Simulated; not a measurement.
# Ti2CO2 MXene bilayer (AA) in a perpendicular field, part 2 of 3

What dipole does a perpendicular field induce in the Ti2CO2 MXene bilayer (AA), and does the gap follow? A positive field points along +c.

Plane-wave DFT, PBE-D3(BJ), built-in PAW.

So far. Step 2 (Relaxing the slab): The lattice constant a goes from 3.100 to 3.012 Å.

### Step 3. Atoms held, field 0

A sawtooth potential applies the field, turning back in the middle of the vacuum. With the dipole correction the typed value is the field outside the slab. The induced dipole is small, so the SCF threshold is tight.

The cell differs from the one that the last finished run ended in (c 55.386 → 29.271 Å).

input.yaml

```yaml
crystal:
  lattice:
    - [3.0119389221, 0.0, 0.0]
    - [-1.505969461, 2.6084156211, 0.0]
    - [0.0, 0.0, 29.271467082]
  atoms:
    - { symbol: O, position: [0.3333333333, 0.6666666667, 0.3074666526] }
    - { symbol: Ti, position: [0.6666666667, 0.3333333333, 0.3386687427] }
    - { symbol: C, position: [0.0, 0.0, 0.3830963026] }
    - { symbol: Ti, position: [0.3333333333, 0.6666666667, 0.4275590502] }
    - { symbol: O, position: [0.6666666667, 0.3333333333, 0.4584031052] }
    - { symbol: O, position: [0.3333333333, 0.6666666667, 0.5415970636] }
    - { symbol: Ti, position: [0.6666666667, 0.3333333333, 0.572441122] }
    - { symbol: C, position: [0.0, 0.0, 0.6169037828] }
    - { symbol: Ti, position: [0.3333333333, 0.6666666667, 0.661331297] }
    - { symbol: O, position: [0.6666666667, 0.3333333333, 0.6925333474] }
kpoints:
  mp_grid: { grid: [18, 18, 1] }
  band_path:
    path: [[0, 0, 0], [0.5, 0, 0], [0.33333333, 0.33333333, 0], [0, 0, 0]]
    npoints: 16
hamiltonian:
  xc: pbe
  dispersion: d3bj
scf:
  occupations: { method: fermi_dirac, width: 0.05 }
  convergence: { dr2_threshold: 1.0e-10 }
efield:
  axis: 3
  dipole_correction: true
  ramp_position: 0.97
  ramp_width: 0.06
  amplitude: 0
output:
  dos: { projected: true, e_range: [-6, 5] }
  bader: true
  write_potential: true
  write_density: true
  volumetric_format: npy
  elf: true
```

On the command line:

```console
$ dft run input.yaml --threads 4 --pin off --max-ram 6144MiB --backend cpu --events-out ev --progress --plain --runs-dir out
```

Numbers of over 12 decimals in the logs are rounded to 6 here.

What it wrote:

```text
[...]
Crystal: 10 atoms, lattice volume = 229.968 Å³
Basis set: ecut = 420 eV, 4321 PW (Γ)
Bands: 50, of which v1, the nominal top of the filled ones, is band 40 counted from 1 (39 counted from 0)
Symmetry: 6 space group operations
k-points: 37 of 324 (time reversal used)
[...]
SCF iter   1: F=—  HF=-12783.476854 eV  |F-HF|=—  |Δ(HF+E_count)|=         —  Δρ=4.70e-3  dr2=1.00e-1  ethr=1.77e-3  p=0.000 e·Å  D=3.75e-8 V/Å  ΔV_dip=-0.00 eV  dr2_dipole=3.23e-8  V_vac-E_F(+/−)=5.27/5.27 eV  ⟨swp⟩=6.4  Hψ=8008  notcnv=0
efield: sawtooth ramp at fractional position 0.9700 (set: `efield.ramp_position`, or a place that a band, a saddle search or an elastic batch's reference lends), width 0.0600; the density the first Hamiltonian is built on has a dipole p = 0.000 e·Å; the dipole correction subtracts the counter field D = 3.75e-8 V/Å, which shifts the + side's vacuum level by -0.00 eV against the − side's; the planar-averaged density in the ramp window peaks in size at 2.8e-6 e/Å³
[...]
SCF iter   2: F=—  HF=-12783.677477 eV  |F-HF|=—  |Δ(HF+E_count)|=   2.01e-1  Δρ=1.47e-2  dr2=3.05e0  ethr=1.25e-4  p=0.000 e·Å  D=6.46e-5 V/Å  ΔV_dip=-0.00 eV  dr2_dipole=1.66e-6  V_vac-E_F(+/−)=6.53/6.53 eV  ⟨swp⟩=4.7  Hψ=5006  notcnv=0  defer=96
[...]
SCF iter  15: F=-12783.461497 eV  HF=-12783.461497 eV  |F-HF|=3.64e-11  |Δ(HF+E_count)|=  6.00e-11  Δρ=1.38e-7  dr2=4.20e-11  ethr=1.00e-12  p=0.000 e·Å  D=2.88e-7 V/Å  ΔV_dip=-0.00 eV  dr2_dipole=8.99e-13  V_vac-E_F(+/−)=5.77/5.77 eV  ⟨swp⟩=9.4  Hψ=5172  notcnv=0
SCF 1 converged in 15 iterations: F = -12783.461497 eV  dr2 = 4.20e-11
[...]
NSCF: frozen V_eff on 49 k-points
efield: sawtooth ramp at fractional position 0.9700 (kept from the solve that this one continues, or follows in the run), width 0.0600; the density the first Hamiltonian is built on has a dipole p = 0.000 e·Å; the dipole correction subtracts the counter field D = 2.88e-7 V/Å, which shifts the + side's vacuum level by -0.00 eV against the − side's; the planar-averaged density in the ramp window peaks in size at 6.2e-7 e/Å³
[...]
SCF converged after 15 iterations
Free energy (F): -12783.461497 eV
[...]
Internal energy: -12783.459802 eV  (E = F + TS)
E sigma→0 (E₀):  -12783.460649 eV
Entropy (-TS):   -0.001695 eV (-0.169 meV/atom)
Fermi energy:    2.414393 eV
Dipole field:    D = -0.000001 V/Å  (p = -0.000001 e·Å, saw-weighted, corrected)
Work function:   Φ+ = 5.7727 eV   Φ− = 5.7727 eV
Levels:          The Fermi level and band energies are counted from a zero that moves with the ramp; work functions are not
[...]
--- Band table (eV; the first three rows and the last of 37) ---
  k-point 0: bands = [... 36 lower, 2.3306, 2.3306, 2.3497, 2.3497, 2.9992, 2.9992, 3.0095, 3.0095, ... 6 higher]
  k-point 1: bands = [... 36 lower, 1.9216, 1.9458, 2.0623, 2.0865, 3.1600, 3.1867, 3.2597, 3.2829, ... 6 higher]
  k-point 2: bands = [... 36 lower, 1.2911, 1.5283, 1.6525, 1.6765, 3.1299, 3.1861, 3.5890, 3.6193, ... 6 higher]
  k-point 36: bands = [... 36 lower, -0.5767, -0.5767, -0.4447, -0.4447, 3.5233, 3.5284, 3.9628, 3.9628, ... 6 higher]
--- Bader charges: 10 sites ---
  site symbol  charge [e]  shift [e]
     0      O     -1.1242     0.0018
     1     Ti      1.9805     0.0014
     2      C     -1.7104     0.0008
     3     Ti      1.9819     0.0014
     4      O     -1.1277     0.0018
     5      O     -1.1277     0.0018
     6     Ti      1.9819     0.0014
     7      C     -1.7104     0.0008
     8     Ti      1.9804     0.0014
     9      O     -1.1242     0.0018
  estimated error of the sums over rays = 7.8e-4 e
```

Elapsed: 32 s, on 4 threads of Intel Xeon Platinum 8559C (Emerald Rapids), shared host; peak memory 1.1 GiB; 2.1 min of CPU time.

This step gave:

```yaml
energy_at_zero_smearing: -12783.4606 eV
dipole_along_the_normal: -1.15e-6 e·Å
gap_along_the_path: 0.1922 eV
smallest_direct_gap_along_the_path: 0.6495 eV
ionisation_energy_upper_face: 5.837 eV
electron_affinity_upper_face: 5.645 eV
gap_the_smaller_of_path_and_mesh: 0.1922 eV
```

Running mean over a fixed 2.8 Å (it still follows the layers) of the planar mean; the ramp of the sawtooth is left out. The electron's electrostatic potential energy less the Fermi level by z:

| z (Å) | electron's electrostatic potential energy less the Fermi level (eV) |
| --- | --- |
| 3.5 | 5.77 |
| 4.0 | 5.77 |
| 4.5 | 5.77 |
| 5.0 | 5.77 |
| 5.5 | 5.77 |
| 6.0 | 5.76 |
| 6.5 | 5.72 |
| 7.0 | 5.47 |
| 7.5 | 3.99 |
| 8.0 | 1.10 |
| 8.5 | -2.20 |
| 9.0 | -5.29 |
| 9.5 | -7.55 |
| 10.0 | -9.47 |
| 10.5 | -9.61 |
| 11.0 | -9.29 |
| 11.5 | -9.32 |
| 12.0 | -9.72 |
| 12.5 | -9.31 |
| 13.0 | -7.29 |
| 13.5 | -5.03 |
| 14.0 | -2.35 |
| 14.5 | -1.01 |
| 15.0 | -1.43 |
| 15.5 | -3.51 |
| 16.0 | -6.15 |
| 16.5 | -8.27 |
| 17.0 | -9.76 |
| 17.5 | -9.49 |
| 18.0 | -9.30 |
| 18.5 | -9.38 |
| 19.0 | -9.76 |
| 19.5 | -8.72 |
| 20.0 | -6.58 |
| 20.5 | -3.97 |
| 21.0 | -0.690 |
| 21.5 | 2.55 |
| 22.0 | 4.87 |
| 22.5 | 5.64 |
| 23.0 | 5.75 |
| 23.5 | 5.77 |
| 24.0 | 5.77 |
| 24.5 | 5.77 |
| 25.0 | 5.77 |
| 25.5 | 5.77 |
| 26.0 | 5.77 |

The density of states has structure finer than the step of the table below, so its rows give means over 0.25 eV, whole bins alone (the curve runs from -6 to 1.2 eV). Peaks (eV: height): -5.500: 17.3, -4.810: 15.7, -4.700: 22.2, -4.570: 27.1, -4.430: 16.8, -4.370: 19.4, -4.020: 24.3.

The density of states by energy, zero at the Fermi level of the run, which the smearing sets inside the gap; means over each step:

| energy (eV) | density of states (states/eV a cell) |
| --- | --- |
| -5.75 | 8.88 |
| -5.50 | 9.56 |
| -5.25 | 7.47 |
| -5.00 | 11.1 |
| -4.75 | 15.9 |
| -4.50 | 15.4 |
| -4.25 | 9.63 |
| -4.00 | 9.56 |
| -3.75 | 1.32 |
| -3.50 | 2.19 |
| -3.25 | 5.12 |
| -3.00 | 4.86 |
| -2.75 | 4.43 |
| -2.50 | 3.95 |
| -2.25 | 4.96 |
| -2.00 | 7.02 |
| -1.75 | 5.82 |
| -1.50 | 2.94 |
| -1.25 | 2.64 |
| -1.00 | 2.08 |
| -0.75 | 0.772 |
| -0.50 | 0.463 |
| -0.25 | 0.252 |
| 0.00 | 0.0160 |
| 0.25 | 1.26 |
| 0.50 | 4.56 |
| 0.75 | 7.41 |
| 1.00 | 3.31 |

Projected DOS per atom over height of the atomic layer and energy from the Fermi level. Layers: O Ti C Ti O O Ti C Ti O from below.

Ten even steps from '0' (0.00 states/eV) to '9' (3.05 states/eV), each cell a mean:
```
0101001010
0404004040
0101001010
0000000000
0000000000
0000000000
0010000100
0010000100
0131001310
1141111411
1131111311
0020000200
1121111211
1121111211
0000000000
2000220002
7111441117
9312772139
4223993224
4211331124
5201441025
2112442112
```
Columns: height of the atomic layer (Å) from 9 to 20.3 (not evenly spaced); rows upwards: energy from the Fermi level (eV) from -5.96 to 1.15.

Electronic bands along the path, in eV, zero at the Fermi level of the run, which the smearing sets inside the gap:

| point | band 37 | band 38 | band 39 | band 40 | band 41 | band 42 | band 43 | band 44 |
| --- | --- | --- | --- | --- | --- | --- | --- | --- |
| Γ | -0.08 | -0.08 | -0.06 | -0.06 | 0.58 | 0.58 | 0.60 | 0.60 |
| halfway | -1.52 | -1.51 | -1.49 | -1.44 | 0.46 | 0.59 | 1.41 | 1.42 |
| M | -2.02 | -1.90 | -1.61 | -1.59 | 0.13 | 0.36 | 1.47 | 1.64 |
| halfway | -2.57 | -2.55 | -2.32 | -2.19 | 0.75 | 0.88 | 1.51 | 1.61 |
| K | -2.99 | -2.99 | -2.86 | -2.86 | 1.11 | 1.11 | 1.55 | 1.55 |
| halfway | -2.24 | -2.19 | -1.70 | -1.59 | 0.70 | 0.75 | 1.58 | 1.59 |
| Γ | -0.08 | -0.08 | -0.06 | -0.06 | 0.58 | 0.58 | 0.60 | 0.60 |

ELF in the ca plane at fractional y = 0.333, with atoms of Ti and O within 0.2 Å of it. It is the smooth field of the valence electrons, not physical close to the nuclei.

Ten even steps from '0' (0.00) to '9' (0.83), each cell a mean:
```
00000000000000012213542354114799510121454245
00000000000000000027565122138989830004757312
00000000000000000036136111148749940005505401
00000000000000000027665122137989820003767312
00000000000000012322432464113688500232343256
00000000000000135764114786221122102576312688
00000000000000136886226886322000002688423788
00000000000000025663114786211233101565212588
```
Columns run along c (16.0 Å, from fractional 0.09 to 0.63 of the cell), rows up along a (3.0 Å). Atoms in or near the plane, at fractional coordinates: Ti at (0.34, 0.67), O at (0.46, 0.67), Ti at (0.57, 0.67).

Valence density in the ca plane at fractional y = 0.333, with atoms of Ti and O within 0.2 Å of it. It is the smooth field of the valence electrons, not physical close to the nuclei.

Ten steps, logarithmic in the rise over the least value, from '0' (0.0 e/Å³) to '9' (9.7 e/Å³), each cell a mean:
```
00000000000000001235654332223554210123565332
00000000000000000147996322235787410125898522
00000000000000000148997321136898410026999621
00000000000000000137986322235786310125898522
00000000000000001234553332223453210123554333
00000000000000002333323333333321101233322333
00000000000000002343223344444211001234322344
00000000000000001333333333333322101233333333
```
Columns run along c (16.0 Å, from fractional 0.09 to 0.63 of the cell), rows up along a (3.0 Å). Atoms in or near the plane, at fractional coordinates: Ti at (0.34, 0.67), O at (0.46, 0.67), Ti at (0.57, 0.67).

Electrostatic potential energy in the ca plane at fractional y = 0.333, with atoms of Ti and O within 0.2 Å of it. With pseudopotentials it is smooth inside the atoms' cores, unlike the true potential.

Ten even steps from '0' (-37 eV) to '9' (8 eV), each cell a mean:
```
99999999999999999999874235788877768999987423
99999999999999999999851002689887102899974100
99999999999999999999740001589986000799973000
99999999999999999999851002688887203899984100
99999999999999999999875346888877778999987534
99999999999999999999988778888755789999998877
99999999999999999999988888887654689999998888
99999999999999999999987778888766789999998777
```
Columns run along c (16.0 Å, from fractional 0.05 to 0.60 of the cell; values clipped at the 3rd and 97th percentile), rows up along a (3.0 Å). Atoms in or near the plane, at fractional coordinates: Ti at (0.34, 0.67), O at (0.46, 0.67), Ti at (0.57, 0.67).

The gap is 0.19 eV, with the valence edge 5.84 eV and the conduction edge 5.65 eV under the upper vacuum level.

### Step 4. Single point, field 0.1 V/Å

Changes to input.yaml since step 3:

```diff
@@ -32,6 +32,4 @@
   ramp_width: 0.06
-  amplitude: 0
+  amplitude: 0.1
 output:
-  dos: { projected: true, e_range: [-6, 5] }
-  bader: true
   write_potential: true
@@ -39,2 +37 @@
   volumetric_format: npy
-  elf: true
```

What it wrote:

```text
[...]
Crystal: 10 atoms, lattice volume = 229.968 Å³
Basis set: ecut = 420 eV, 4321 PW (Γ)
Bands: 50, of which v1, the nominal top of the filled ones, is band 40 counted from 1 (39 counted from 0)
Symmetry: 6 space group operations
k-points: 37 of 324 (time reversal used)
[...]
k-point 0: bands = [... 36 lower, 2.3031, 2.3031, 2.3764, 2.3764, 2.9682, 2.9682, 3.0400, 3.0400, ... 6 higher]
  k-point 1: bands = [... 36 lower, 1.8960, 1.9707, 2.0367, 2.1114, 3.1350, 3.2112, 3.2336, 3.3085, ... 6 higher]
  k-point 2: bands = [... 36 lower, 1.2883, 1.5334, 1.6269, 1.7015, 3.1121, 3.2034, 3.5651, 3.6426, ... 6 higher]
  k-point 36: bands = [... 36 lower, -0.5964, -0.5757, -0.4395, -0.4319, 3.4899, 3.5614, 3.9238, 3.9331, ... 6 higher]
[key lines of the parts left out:]
SCF converged after 18 iterations
Free energy (F): -12783.464013 eV
Fermi energy:    2.414359 eV
Dipole field:    D = 0.039614 V/Å  (p = 0.050344 e·Å, saw-weighted, corrected)
```

Wall time 14 s (4 threads); peak memory 0.98 GiB; 54 s of CPU time.

The dipole is 0.0503 e·Å, and the gap 0.160 eV.

### Step 5. Single point, field -0.1 V/Å

Changes to input.yaml since step 4:

```diff
@@ -32,3 +32,3 @@
   ramp_width: 0.06
-  amplitude: 0.1
+  amplitude: -0.1
 output:
```

What it wrote:

```text
[...]
Crystal: 10 atoms, lattice volume = 229.968 Å³
Basis set: ecut = 420 eV, 4321 PW (Γ)
Bands: 50, of which v1, the nominal top of the filled ones, is band 40 counted from 1 (39 counted from 0)
Symmetry: 6 space group operations
k-points: 37 of 324 (time reversal used)
[...]
k-point 0: bands = [... 36 lower, 2.3031, 2.3031, 2.3764, 2.3764, 2.9682, 2.9682, 3.0400, 3.0400, ... 6 higher]
  k-point 1: bands = [... 36 lower, 1.8960, 1.9707, 2.0367, 2.1115, 3.1350, 3.2112, 3.2336, 3.3085, ... 6 higher]
  k-point 2: bands = [... 36 lower, 1.2883, 1.5334, 1.6269, 1.7015, 3.1121, 3.2034, 3.5651, 3.6426, ... 6 higher]
  k-point 36: bands = [... 36 lower, -0.5964, -0.5757, -0.4395, -0.4319, 3.4899, 3.5614, 3.9238, 3.9331, ... 6 higher]
[key lines of the parts left out:]
SCF converged after 18 iterations
Free energy (F): -12783.464013 eV
Fermi energy:    2.414361 eV
Dipole field:    D = -0.039611 V/Å  (p = -0.050341 e·Å, saw-weighted, corrected)
```

Wall time 14 s (4 threads); peak memory 0.99 GiB; 53 s of CPU time.

The dipole is -0.0503 e·Å, and the gap 0.160 eV.

### Step 6. Atoms held, field 0.5 V/Å

Changes to input.yaml since step 5:

```diff
@@ -32,3 +32,3 @@
   ramp_width: 0.06
-  amplitude: -0.1
+  amplitude: 0.5
 output:
```

What it wrote:

```text
[...]
Crystal: 10 atoms, lattice volume = 229.968 Å³
Basis set: ecut = 420 eV, 4321 PW (Γ)
Bands: 50, of which v1, the nominal top of the filled ones, is band 40 counted from 1 (39 counted from 0)
Symmetry: 6 space group operations
k-points: 37 of 324 (time reversal used)
[...]
k-point 0: bands = [... 36 lower, 2.1722, 2.1722, 2.4925, 2.4925, 2.8385, 2.8385, 3.1591, 3.1591, ... 6 higher]
  k-point 1: bands = [... 36 lower, 1.7670, 1.9069, 2.0867, 2.2273, 3.0060, 3.1042, 3.3287, 3.4260, ... 6 higher]
  k-point 2: bands = [... 36 lower, 1.3528, 1.4976, 1.6072, 1.8172, 2.9876, 3.3171, 3.4362, 3.6601, ... 6 higher]
  k-point 36: bands = [... 36 lower, -0.6736, -0.6502, -0.3647, -0.3104, 3.3595, 3.6815, 3.7711, 3.8235, ... 6 higher]
[key lines of the parts left out:]
SCF converged after 18 iterations
Free energy (F): -12783.524704 eV
Fermi energy:    2.377110 eV
Dipole field:    D = 0.199385 V/Å  (p = 0.253395 e·Å, saw-weighted, corrected)
```

It took 14 s on 4 threads; peak memory 0.99 GiB; 55 s of CPU time.

The dipole is 0.253 e·Å.

### Step 7. Atoms held, field -0.3 V/Å

Changes to input.yaml since step 6:

```diff
@@ -32,4 +32,6 @@
   ramp_width: 0.06
-  amplitude: 0.5
+  amplitude: -0.3
 output:
+  dos: { projected: true, e_range: [-6, 5] }
+  bader: true
   write_potential: true
@@ -37 +39,2 @@
   volumetric_format: npy
+  elf: true
```

What it wrote:

```text
[...]
Crystal: 10 atoms, lattice volume = 229.968 Å³
Basis set: ecut = 420 eV, 4321 PW (Γ)
Bands: 50, of which v1, the nominal top of the filled ones, is band 40 counted from 1 (39 counted from 0)
Symmetry: 6 space group operations
k-points: 37 of 324 (time reversal used)
[...]
--- Bader charges: 10 sites ---
  site symbol  charge [e]  shift [e]
     0      O     -1.1145     0.0018
     1     Ti      1.9820     0.0014
     2      C     -1.7093     0.0008
     3     Ti      1.9809     0.0014
     4      O     -1.1306     0.0018
     5      O     -1.1249     0.0018
     6     Ti      1.9824     0.0014
     7      C     -1.7108     0.0008
     8     Ti      1.9785     0.0014
     9      O     -1.1338     0.0018
  estimated error of the sums over rays = 7.9e-4 e
[key lines of the parts left out:]
SCF converged after 18 iterations
Free energy (F): -12783.484200 eV
Fermi energy:    2.405907 eV
Dipole field:    D = -0.119352 V/Å  (p = -0.151682 e·Å, saw-weighted, corrected)
```

Wall time 33 s (4 threads); peak memory 1 GiB; 2.2 min of CPU time.

The dipole is -0.152 e·Å, and the gap 0.064 eV.

### Step 8. Response, atoms held

This step: plane-wave DFT, PBE-D3(BJ), built-in PAW; response to a field along the normal, atoms held.

The dipoles give the slope, and the difference of two potentials shows where the field is screened.

Numbers from this step:

* equivalent conductor thickness p/(ε₀AE): 11.60 Å
* distance between the outer atoms: 11.27 Å

The dipole of the cell by applied field:

| applied field (V/Å) | dipole of the cell (e·Å) |
| --- | --- |
| -0.300 | -0.152 |
| -0.100 | -0.0503 |
| 0.000 | -1.1e-6 |
| 0.100 | 0.0503 |
| 0.500 | 0.253 |

Local field over the applied field, running mean. From the potentials at -0.1 and 0.1 V/Å; running mean over 2.5 Å. Local field over applied field against z:

| z (Å) | local field over applied field |
| --- | --- |
| 5 | 0.999 |
| 6 | 0.992 |
| 7 | 0.921 |
| 8 | 0.653 |
| 9 | 0.311 |
| 10 | 0.0923 |
| 11 | 0.0358 |
| 12 | 0.0287 |
| 13 | 0.0886 |
| 14 | 0.190 |
| 15 | 0.204 |
| 16 | 0.119 |
| 17 | 0.0366 |
| 18 | 0.0320 |
| 19 | 0.0655 |
| 20 | 0.232 |
| 21 | 0.558 |
| 22 | 0.868 |
| 23 | 0.985 |
| 24 | 0.999 |
| 25 | 1.000 |

Electrons, planar mean, per unit field. Table of induced electron density by z:

| z (Å) | induced electron density (e/Å³ per V/Å) |
| --- | --- |
| 4.5 | 5.6e-7 |
| 5.0 | 2.0e-6 |
| 5.5 | 7.7e-6 |
| 6.0 | 2.8e-5 |
| 6.5 | 1.0e-4 |
| 7.0 | 3.5e-4 |
| 7.5 | 0.00109 |
| 8.0 | 0.00278 |
| 8.5 | 0.00364 |
| 9.0 | 0.00162 |
| 9.5 | 6.3e-4 |
| 10.0 | -1.2e-4 |
| 10.5 | 5.0e-4 |
| 11.0 | 2.5e-4 |
| 11.5 | 6.1e-5 |
| 12.0 | -4.2e-4 |
| 12.5 | 4.4e-5 |
| 13.0 | -5.6e-4 |
| 13.5 | -5.5e-4 |
| 14.0 | -0.00146 |
| 14.5 | -4.2e-4 |
| 15.0 | 0.00106 |
| 15.5 | 0.00117 |
| 16.0 | 7.1e-4 |
| 16.5 | 1.4e-4 |
| 17.0 | 1.9e-4 |
| 17.5 | 3.1e-4 |
| 18.0 | -3.7e-4 |
| 18.5 | -3.3e-4 |
| 19.0 | -2.9e-4 |
| 19.5 | 9.3e-5 |
| 20.0 | -0.00160 |
| 20.5 | -0.00209 |
| 21.0 | -0.00370 |
| 21.5 | -0.00189 |
| 22.0 | -6.6e-4 |
| 22.5 | -2.0e-4 |
| 23.0 | -5.8e-5 |
| 23.5 | -1.6e-5 |
| 24.0 | -4.1e-6 |
| 24.5 | -1.1e-6 |
| 25.0 | -3.0e-7 |

The smaller of the gaps on the path and on the k-mesh, counted as 0 under 0.03 eV. The gap by applied field:

| applied field (V/Å) | gap (eV) |
| --- | --- |
| -0.300 | 0.0638 |
| -0.100 | 0.160 |
| 0.000 | 0.192 |
| 0.100 | 0.160 |
| 0.500 | 0 |

By hand: between -0.1 and 0.1 V/Å the dipole changes by 0.1007 e·Å, a slope of 0.5034 e·Å²/V. A perfect conductor of thickness t has p = ε₀AEt, so t = 180.95 × 0.5034 / 7.856 = 11.60 Å (e/ε₀ = 180.95 V·Å, A in Å²).

The induced dipole is that of a conductor 11.60 Å thick.

(Continued in part 3 of 3.)

[Logs are printed without paths, hosts, clocks, repeated set-up lines and the standing remarks that a program may print on its own settings, such as how far it seeks lower states.]

[Hosts, paths, dates, database ids (printed as entryN), source tags and the programs' standing remarks are cut or masked in the printed files.]

[Maps of the electrostatic potential energy from the program leave out the sawtooth potential of an applied field or a dipole correction, so their vacuum need not be flat; planar profiles and work functions include it.]

[The density of states shown here was stored with 400 of the rows of the run's finer table, so its peaks can read low, often by over a quarter, or be missed, and its means over a window can be off by a tenth or more.]
